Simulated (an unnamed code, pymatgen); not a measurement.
## From a powder pattern to the unit cell

Radiation: neutrons of λ = 1.225 Å. One phase. Its formula is ScOs3.

Calculated pattern (pymatgen): kinematic powder neutron diffraction, constant wavelength, bound coherent scattering lengths of natural elements, Lorentz factor 1/(sin² θ cos θ), nuclear scattering alone, no thermal factor. Listed are lines of intensity 1 or more between 0° and 70°.

```
2θ (°)   d (Å)      I
31.155  2.2808  100.0
35.619  2.0026   19.5
36.382  1.9620   37.5
51.830  1.4015   40.4
52.399  1.3873   19.9
61.211  1.2031   31.1
62.230  1.1853   60.8
64.971  1.1404   28.6
```

**Task.** Index the lines, give the cell and say what the absences tell of the space group.

A cell with tetragonal axes accounts for every line: 1/d² = (h² + k²)/a² + l²/c². Least squares over the listed lines gives 1/a² = 0.064946 and 1/c² = 0.015584 Å⁻².

| 2θ (°) | 1/d² obs | hkl | 1/d² calc |
| --- | --- | --- | --- |
| 31.155 | 0.19223 | 112 | 0.19223 |
| 35.619 | 0.24935 | 004 | 0.24935 |
| 36.382 | 0.25978 | 200 | 0.25978 |
| 51.830 | 0.50913 | 204 | 0.50913 |
| 52.399 | 0.51957 | 220 | 0.51957 |
| 61.211 | 0.69093 | 116 | 0.69093 |
| 62.230 | 0.71181 | 312 | 0.71180 |
| 64.971 | 0.76891 | 224 | 0.76892 |

Cell: a = 3.9240 Å, c = 8.0104 Å; volume 123.3 Å³.

A caution: the listed lines alone also index on a primitive cell 4 times smaller. The lines that need the cell above are too weak to be listed or lie outside the range, so it follows only from the chemistry or from better data.

In the true cell: All indices obey h+k+l=2n, so the lattice is body-centred (I). The space group sets no further condition on zones or rows. Absences alone leave I4, I-4, I4/m, I422, I4mm, I-4m2, I-42m and I4/mmm; intensities must choose among them. The listed lines don't settle it: they also obey conditions that the true group lacks (for one, 0kl: l=2n; hk0: k=2n; hhl: 2h+l=4n), since the lines that break them are weak, overlapped or out of range. Groups such as I4_1/acd, I4_1cd, I4_1/amd, I4_1md, I-42d, I4cm, I-4c2 and I4/mcm, each with conditions of its own, can't be excluded from this list.

In the model, 2 formula units of ScOs3 fill the cell, 15.4 Å³ a site, density 16.58 g/cm³.

Structure used (ScOs₃, I4/mmm (no. 139)):

| site | atom | x | y | z |
| --- | --- | --- | --- | --- |
| 2b | Os | 1/2 | 1/2 | 0 |
| 4d | Os | 1/2 | 0 | 1/4 |
| 2a | Sc | 0 | 0 | 0 |

The structure is made up (other elements in a known structure type) and was relaxed with DFT (PBE) in that symmetry; it need not be stable.

What the underlying runs cost (ScOs3), all on 4 threads of Intel Xeon Platinum 8488C (Sapphire Rapids), shared host:

| program | run | level | atoms | k-mesh | cutoff | wall time |
| --- | --- | --- | --- | --- | --- | --- |
| pymatgen | neutron powder pattern | – | – | – | – | 1.3 s |
| unnamed code | cell relaxation | PBE | 4 | 9×9×9 | 420 eV | 12 s |

[Logs are printed without paths, hosts, clocks, repeated set-up lines and the standing remarks that a program may print on its own settings, such as how far it seeks lower states.]

[A formula made up here can match a known compound.]
